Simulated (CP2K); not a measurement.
# Inner-shell spectrum of cyanoacetylene, part 2 of 2

Wanted: line positions and strengths at the C K and N K edges of cyanoacetylene.

CP2K 2026.2; core excitations of cyanoacetylene by linear-response TDDFT with core-valence separation.

So far. Step 2 (Geometry): The optimisation converged. Bond lengths (Å): C1–C2 1.215, C2–C3 1.368, C3–N4 1.172, C–H 1.071.

### Step 4. GW2X correction, C K edge

Level of this step: core excitations by linear-response TDDFT with core-valence separation, all-electron GAPW, PBEh(45%), GW2X correction of the core level (CP2K).

Changed: GW2X switched on. The orbitals of the earlier run with this functional and basis are copied in, so most of the SCF is skipped.

Input file run.inp:

```
&GLOBAL
  PROJECT mol
  RUN_TYPE ENERGY
  PRINT_LEVEL LOW
  PREFERRED_DIAG_LIBRARY SCALAPACK
&END GLOBAL
&FORCE_EVAL
  &DFT
    BASIS_SET_FILE_NAME EMSL_BASIS_SETS
    POTENTIAL_FILE_NAME POTENTIAL
    AUTO_BASIS RI_XAS MEDIUM
    CHARGE 0
    &MGRID
      CUTOFF 300
      REL_CUTOFF 50
      NGRIDS 5
    &END MGRID
    &QS
      METHOD GAPW
    &END QS
    &POISSON
      PERIODIC NONE
      PSOLVER WAVELET
    &END POISSON
    &SCF
      SCF_GUESS RESTART
      EPS_SCF 1.0E-07
      MAX_SCF 60
    &END SCF
    &XC
      &XC_FUNCTIONAL
        &HYB_GGA_XC_PBEH
          _BETA 0.45
        &END HYB_GGA_XC_PBEH
      &END XC_FUNCTIONAL
      &HF
        FRACTION 0.45
        &MEMORY
          MAX_MEMORY 3600
        &END MEMORY
      &END HF
    &END XC
    &XAS_TDP
      &DONOR_STATES
        DEFINE_EXCITED BY_INDEX
        ATOM_LIST 1 2 3
        STATE_TYPES 1s 1s 1s
        N_SEARCH 4
        LOCALIZE
      &END DONOR_STATES
      TAMM_DANCOFF T
      N_EXCITED 30
      GRID C 150 200
      &KERNEL
        RI_REGION 3
        &XC_FUNCTIONAL
          &HYB_GGA_XC_PBEH
            _BETA 0.45
          &END HYB_GGA_XC_PBEH
        &END XC_FUNCTIONAL
        &EXACT_EXCHANGE
          FRACTION 0.45
        &END EXACT_EXCHANGE
      &END KERNEL
      &GW2X
      &END GW2X
    &END XAS_TDP
    &LOCALIZE
    &END LOCALIZE
  &END DFT
  &SUBSYS
    &CELL
      ABC 13 13 13
      PERIODIC NONE
    &END CELL
    &TOPOLOGY
      &CENTER_COORDINATES
      &END CENTER_COORDINATES
    &END TOPOLOGY
    &COORD
      C    -1.285009   -0.170604   -0.026013
      C    -0.080083   -0.013623   -0.001026
      C     1.275749    0.167381    0.026289
      N     2.436398    0.325073    0.047373
      H    -2.347055   -0.308227   -0.046623
    &END COORD
    &KIND C
      BASIS_SET aug-cc-pVTZ
      POTENTIAL ALL
    &END KIND
    &KIND N
      BASIS_SET aug-cc-pVTZ
      POTENTIAL ALL
    &END KIND
    &KIND H
      BASIS_SET aug-cc-pVTZ
      POTENTIAL ALL
    &END KIND
  &END SUBSYS
&END FORCE_EVAL
```

Run with:

```
> OMP_NUM_THREADS=2 cp2k.psmp -i run.inp -o run.out
```

Numbers of over 12 decimals in the logs are rounded to 6 here.

What it wrote:

```text
 [... SCF ...]
 Total energy:                                              -169.422419
 [...]
  # Start of calculations for donor state of type 1s for atom   2 of kind C
    The following localized MO(s) have been associated with the donor state(s)
    based on the overlap with the components of a minimal STO basis:
                                             Spin   MO index     overlap(sum)
                                                1          3          1.00895
    The next best overlap for spin 1 is 0.00000 for MO with index    1
    Mulliken population analysis retricted to the associated MO(s) yields:
                                                  Spin  MO index     charge
                                                     1         3      1.010
    - GW2X correction for donor MO with spin  1 and MO index    3:
                             iteration                convergence (eV)
                                     1                       12.284723
                                     2                        2.341658
                                     3                        0.033208
                                     4                        0.000006
      Final GW2X shift for this donor MO (eV):   4.430773
    Calculations done:
    First singlet XAS excitation energy (eV):                285.924052
    Ionization potentials for XPS (GW2X):                    292.085600
  # Start of calculations for donor state of type 1s for atom   3 of kind C
    The following localized MO(s) have been associated with the donor state(s)
    based on the overlap with the components of a minimal STO basis:
                                             Spin   MO index     overlap(sum)
                                                1          2          1.01402
    The next best overlap for spin 1 is 0.00000 for MO with index    1
    Mulliken population analysis retricted to the associated MO(s) yields:
                                                  Spin  MO index     charge
                                                     1         2      1.016
    - GW2X correction for donor MO with spin  1 and MO index    2:
                             iteration                convergence (eV)
[...]
Final GW2X shift for this donor MO (eV):   5.013682
    Calculations done:
    First singlet XAS excitation energy (eV):                286.664793
    Ionization potentials for XPS (GW2X):                    292.910374
  # Computing the RI 3-center Exchange integrals for batch    2(/   2) of 1 atoms of kind: C
  # Start of calculations for donor state of type 1s for atom   1 of kind C
    The following localized MO(s) have been associated with the donor state(s)
    based on the overlap with the components of a minimal STO basis:
                                             Spin   MO index     overlap(sum)
                                                1          4          1.01980
    The next best overlap for spin 1 is 0.00000 for MO with index    1
    Mulliken population analysis retricted to the associated MO(s) yields:
                                                  Spin  MO index     charge
                                                     1         4      1.022
    - GW2X correction for donor MO with spin  1 and MO index    4:
                             iteration                convergence (eV)
[...]
3                        0.073388
                                     4                        0.000033
      Final GW2X shift for this donor MO (eV):   4.022806
    Calculations done:
    First singlet XAS excitation energy (eV):                285.023908
    Ionization potentials for XPS (GW2X):                    291.668143
  !===========================================================================!
  !     End of TDDFPT driven X-rays absorption spectroscopy calculations      !
  !===========================================================================!
 ENERGY| Total FORCE_EVAL ( QS ) energy [hartree]           -168.591705
```

The job ended after 34 s (2 threads of Arm Neoverse V2, shared host; peak memory 2.8 GiB).

The closing ENERGY line (-168.592 Ha) differs from the SCF total energy (-169.422 Ha); it is printed after the GW2X step and isn't used here.

Against PBEh(45%) in aug-cc-pVTZ, the leading lines move by +4.02 eV (C1, to 285.02), +4.43 eV (C2, to 285.92) and +5.02 eV (C3, to 286.67).

| atom | GW2X shift (eV) | core ionisation energy (eV) | leading line (eV) | term value (eV) |
| --- | --- | --- | --- | --- |
| C1 | 4.02 | 291.67 | 285.02 | 6.65 |
| C2 | 4.43 | 292.09 | 285.92 | 6.17 |
| C3 | 5.01 | 292.91 | 286.67 | 6.24 |

### Step 5. N K edge, PBEh(45%), aug-cc-pVTZ

One atom of each bonding pattern is excited: N4 (bonded to C).

run.inp: that of step 4 with these lines changed.

```diff
@@ -45,4 +45,4 @@
         DEFINE_EXCITED BY_INDEX
-        ATOM_LIST 1 2 3
-        STATE_TYPES 1s 1s 1s
+        ATOM_LIST 4
+        STATE_TYPES 1s
         N_SEARCH 4
@@ -52,3 +52,3 @@
       N_EXCITED 30
-      GRID C 150 200
+      GRID N 150 200
       &KERNEL
@@ -64,4 +64,2 @@
       &END KERNEL
-      &GW2X
-      &END GW2X
     &END XAS_TDP
```

What it wrote:

```text
 [... SCF ...]
 Total energy:                                              -169.422419
 [...]
  # Start of calculations for donor state of type 1s for atom   4 of kind N
    The following localized MO(s) have been associated with the donor state(s)
    based on the overlap with the components of a minimal STO basis:
                                             Spin   MO index     overlap(sum)
                                                1          1          1.00803
    The next best overlap for spin 1 is 0.00000 for MO with index    1
    Mulliken population analysis retricted to the associated MO(s) yields:
                                                  Spin  MO index     charge
                                                     1         1      1.009
    Calculations done:
    First singlet XAS excitation energy (eV):                394.564295
  !===========================================================================!
  !     End of TDDFPT driven X-rays absorption spectroscopy calculations      !
  !===========================================================================!
 ENERGY| Total FORCE_EVAL ( QS ) energy [hartree]           -169.422419
```

Run time: 21 s. Hardware: 2 threads; peak memory 2.4 GiB; 38 s of CPU time.

207 basis functions. The leading line of an atom is its first one with 35 % of the strongest within 2.5 eV of its lowest line over the strength cut. The first lines with a strength over 0.0015, states within 0.01 eV together:

| atom | energy (eV) | states | strength, one atom |
| --- | --- | --- | --- |
| N4 (bonded to C) | 394.56 | 2 | 0.1060 |
|  | 400.82 | 2 | 0.0054 |
|  | 401.11 | 1 | 0.0025 |
|  | 402.11 | 1 | 0.0067 |
|  | 402.54 | 2 | 0.0166 |
|  | 402.66 | 1 | 0.0057 |
|  | 404.32 | 1 | 0.0023 |

On this uncorrected scale the thresholds (GW2X ionisation energy less its shift, from the run below) lie at N4 401.3 eV; lines above them are discretised continuum.

Broadened with Gaussians of full width 0.5 eV, alike atoms added (oscillator strength per eV; rows of zeros left out):

```
E (eV)    sum
394.00  0.006
394.25  0.067
394.50  0.190
394.75  0.136
395.00  0.025
395.25  0.001
400.50  0.003
400.75  0.011
401.00  0.011
401.25  0.007
401.50  0.003
401.75  0.004
402.00  0.012
402.25  0.024
402.50  0.041
402.75  0.029
403.00  0.006
403.75  0.001
404.00  0.004
404.25  0.014
404.50  0.018
404.75  0.018
405.00  0.012
405.25  0.008
405.50  0.013
405.75  0.008
406.00  0.001
406.75  0.003
407.00  0.011
```

### Step 6. GW2X correction, N K edge

Changed: GW2X switched on. The orbitals of the earlier run with this functional and basis are copied in, so most of the SCF is skipped.

run.inp: that of step 5 with these lines changed.

```diff
@@ -64,2 +64,4 @@
       &END KERNEL
+      &GW2X
+      &END GW2X
     &END XAS_TDP
```

What it wrote:

```text
 [... SCF ...]
 Total energy:                                              -169.422419
 [...]
  # Start of calculations for donor state of type 1s for atom   4 of kind N
    The following localized MO(s) have been associated with the donor state(s)
    based on the overlap with the components of a minimal STO basis:
                                             Spin   MO index     overlap(sum)
                                                1          1          1.00803
[...]
4                        0.000206
      Final GW2X shift for this donor MO (eV):   3.243283
    Calculations done:
    First singlet XAS excitation energy (eV):                397.807578
    Ionization potentials for XPS (GW2X):                    404.493677
  !===========================================================================!
  !     End of TDDFPT driven X-rays absorption spectroscopy calculations      !
  !===========================================================================!
 ENERGY| Total FORCE_EVAL ( QS ) energy [hartree]           -168.591705
```

It took 23 s on 2 threads; peak memory 2.6 GiB; 40 s of CPU time.

The closing ENERGY line (-168.592 Ha) differs from the SCF total energy (-169.422 Ha); it is printed after the GW2X step and isn't used here.

Against PBEh(45%) in aug-cc-pVTZ, the leading line moves by +3.25 eV, to 397.81 eV.

| atom | GW2X shift (eV) | core ionisation energy (eV) | leading line (eV) | term value (eV) |
| --- | --- | --- | --- | --- |
| N4 | 3.24 | 404.49 | 397.81 | 6.68 |

### Step 7. Another basis, N K edge

Changed: basis from aug-cc-pVTZ to pc-2.

run.inp: that of step 5 with these lines changed.

```diff
@@ -25,3 +25,3 @@
     &SCF
-      SCF_GUESS RESTART
+      SCF_GUESS ATOMIC
       EPS_SCF 1.0E-07
@@ -85,3 +85,3 @@
     &KIND C
-      BASIS_SET aug-cc-pVTZ
+      BASIS_SET pc-2
       POTENTIAL ALL
@@ -89,3 +89,3 @@
     &KIND N
-      BASIS_SET aug-cc-pVTZ
+      BASIS_SET pc-2
       POTENTIAL ALL
@@ -93,3 +93,3 @@
     &KIND H
-      BASIS_SET aug-cc-pVTZ
+      BASIS_SET pc-2
       POTENTIAL ALL
```

What it wrote:

```text
 [... SCF ...]
 Total energy:                                              -169.426219
 [...]
  # Start of calculations for donor state of type 1s for atom   4 of kind N
    The following localized MO(s) have been associated with the donor state(s)
    based on the overlap with the components of a minimal STO basis:
                                             Spin   MO index     overlap(sum)
                                                1          1          0.99867
    The next best overlap for spin 1 is 0.00000 for MO with index    1
    Mulliken population analysis retricted to the associated MO(s) yields:
                                                  Spin  MO index     charge
                                                     1         1      0.999
    Calculations done:
    First singlet XAS excitation energy (eV):                394.559190
  !===========================================================================!
  !     End of TDDFPT driven X-rays absorption spectroscopy calculations      !
  !===========================================================================!
 ENERGY| Total FORCE_EVAL ( QS ) energy [hartree]           -169.426219
```

Run time: 31 s. Hardware: 2 threads; peak memory 1.4 GiB.

Against PBEh(45%) in aug-cc-pVTZ, the leading lines stay where they were. The next line of N4 over the strength cut lies 6.09 eV higher, against 6.26.

```
            atom  energy (eV)  states  strength, one atom
N4 (bonded to C)       394.56       2              0.1073
                       400.65       1              0.0016
                       401.84       2              0.0171
                       403.00       1              0.0027
```

### Step 8. Another basis, C K edge

Changed: basis from aug-cc-pVTZ to 6-311G**.

Input file run.inp:

```
&GLOBAL
  PROJECT mol
  RUN_TYPE ENERGY
  PRINT_LEVEL LOW
  PREFERRED_DIAG_LIBRARY SCALAPACK
&END GLOBAL
&FORCE_EVAL
  &DFT
    BASIS_SET_FILE_NAME EMSL_BASIS_SETS
    POTENTIAL_FILE_NAME POTENTIAL
    AUTO_BASIS RI_XAS MEDIUM
    CHARGE 0
    &MGRID
      CUTOFF 300
      REL_CUTOFF 50
      NGRIDS 5
    &END MGRID
    &QS
      METHOD GAPW
    &END QS
    &POISSON
      PERIODIC NONE
      PSOLVER WAVELET
    &END POISSON
    &SCF
      SCF_GUESS ATOMIC
      EPS_SCF 1.0E-07
      MAX_SCF 60
    &END SCF
    &XC
      &XC_FUNCTIONAL
        &HYB_GGA_XC_PBEH
          _BETA 0.45
        &END HYB_GGA_XC_PBEH
      &END XC_FUNCTIONAL
      &HF
        FRACTION 0.45
        &MEMORY
          MAX_MEMORY 3600
        &END MEMORY
      &END HF
    &END XC
    &XAS_TDP
      &DONOR_STATES
        DEFINE_EXCITED BY_INDEX
        ATOM_LIST 1 2 3
        STATE_TYPES 1s 1s 1s
        N_SEARCH 4
        LOCALIZE
      &END DONOR_STATES
      TAMM_DANCOFF T
      N_EXCITED 30
      GRID C 150 200
      &KERNEL
        RI_REGION 3
        &XC_FUNCTIONAL
          &HYB_GGA_XC_PBEH
            _BETA 0.45
          &END HYB_GGA_XC_PBEH
        &END XC_FUNCTIONAL
        &EXACT_EXCHANGE
          FRACTION 0.45
        &END EXACT_EXCHANGE
      &END KERNEL
    &END XAS_TDP
    &LOCALIZE
    &END LOCALIZE
  &END DFT
  &SUBSYS
    &CELL
      ABC 13 13 13
      PERIODIC NONE
    &END CELL
    &TOPOLOGY
      &CENTER_COORDINATES
      &END CENTER_COORDINATES
    &END TOPOLOGY
    &COORD
      C    -1.285009   -0.170604   -0.026013
      C    -0.080083   -0.013623   -0.001026
      C     1.275749    0.167381    0.026289
      N     2.436398    0.325073    0.047373
      H    -2.347055   -0.308227   -0.046623
    &END COORD
    &KIND C
      BASIS_SET 6-311G**
      POTENTIAL ALL
    &END KIND
    &KIND N
      BASIS_SET 6-311G**
      POTENTIAL ALL
    &END KIND
    &KIND H
      BASIS_SET 6-311G**
      POTENTIAL ALL
    &END KIND
  &END SUBSYS
&END FORCE_EVAL
```

What it wrote:

```text
 [... SCF ...]
 Total energy:                                              -169.402939
 [...]
  # Start of calculations for donor state of type 1s for atom   2 of kind C
    The following localized MO(s) have been associated with the donor state(s)
    based on the overlap with the components of a minimal STO basis:
                                             Spin   MO index     overlap(sum)
                                                1          3          1.00142
[...]
Mulliken population analysis retricted to the associated MO(s) yields:
                                                  Spin  MO index     charge
                                                     1         4      0.998
    Calculations done:
    First singlet XAS excitation energy (eV):                281.205949
  !===========================================================================!
  !     End of TDDFPT driven X-rays absorption spectroscopy calculations      !
  !===========================================================================!
 ENERGY| Total FORCE_EVAL ( QS ) energy [hartree]           -169.402939
```

Wall time 26 s (2 threads); peak memory 1.2 GiB.

Against PBEh(45%) in aug-cc-pVTZ, the leading lines move by +0.21 eV (C1, to 281.21), +0.05 eV (C2, to 281.54) and +0.13 eV (C3, to 281.78). The next line of C1 over the strength cut lies 4.31 eV higher, against 3.99.

| atom | energy (eV) | states | strength, one atom |
| --- | --- | --- | --- |
| C1 (bonded to C and H) | 281.21 | 2 | 0.1040 |
|  | 285.52 | 1 | 0.0141 |
|  | 289.08 | 2 | 0.0055 |
|  | 290.01 | 1 | 0.0180 |
| C2 (bonded to 2 C) | 281.54 | 2 | 0.0681 |
|  | 287.26 | 2 | 0.0723 |
|  | 288.06 | 1 | 0.0246 |
|  | 290.26 | 1 | 0.0074 |
| C3 (bonded to C and N) | 281.78 | 2 | 0.0740 |
|  | 287.44 | 2 | 0.0714 |
|  | 287.54 | 1 | 0.0097 |
|  | 290.99 | 1 | 0.0159 |

### Step 9. The C K edge level by level

```
           level  exact exchange (%)  C1 (eV)  C2 (eV)  C3 (eV)
       PBEh(45%)                  45   281.00   281.49   281.65
PBEh(45%) + GW2X                  45   285.02   285.92   286.67
```

Leading lines.

### Step 10. The N K edge level by level

```csv
level,exact exchange (%),N4 (eV)
PBEh(45%),45,394.56
PBEh(45%) + GW2X,45,397.81
```

Leading lines.

### Step 11. Summary of results

```json
{
 "C 1s ionisation energy, PBEh(45%) + GW2X": "C1 291.67, C2 292.09 and C3 292.91 eV",
 "N 1s ionisation energy, PBEh(45%) + GW2X": "N4 404.49 eV",
 "C K edge, leading lines, PBEh(45%) + GW2X": "C1 285.02 eV, C2 285.92 eV and C3 286.67 eV",
 "N K edge, leading lines, PBEh(45%) + GW2X": "N4 397.81 eV"
}
```

In words: At PBEh(45%) + GW2X the leading lines run from C1 (bonded to C and H) to C3 (bonded to C and N) over 1.65 eV. Not shown: BHandHLYP at the N K edge, which gave a spurious low root or one that runs against the share of exact exchange. Lines are vertical, at one geometry, with no vibrational structure. GW2X ionisation energies and lines can be off by 1 to 2 eV either way, and a good line position may hide errors that cancel. These values hold no scalar relativity, about 0.1 eV for C 1s. Rydberg lines, and the discretised continuum above threshold, depend on the basis and the box.

[Banner, clock and machine lines of the logs are left out without a mark of their own.]

[Logs are printed without paths, hosts, clocks, repeated set-up lines and the standing remarks that a program may print on its own settings, such as how far it seeks lower states.]

[Hosts, paths, dates, database ids (printed as entryN), source tags and the programs' standing remarks are cut or masked in the printed files.]
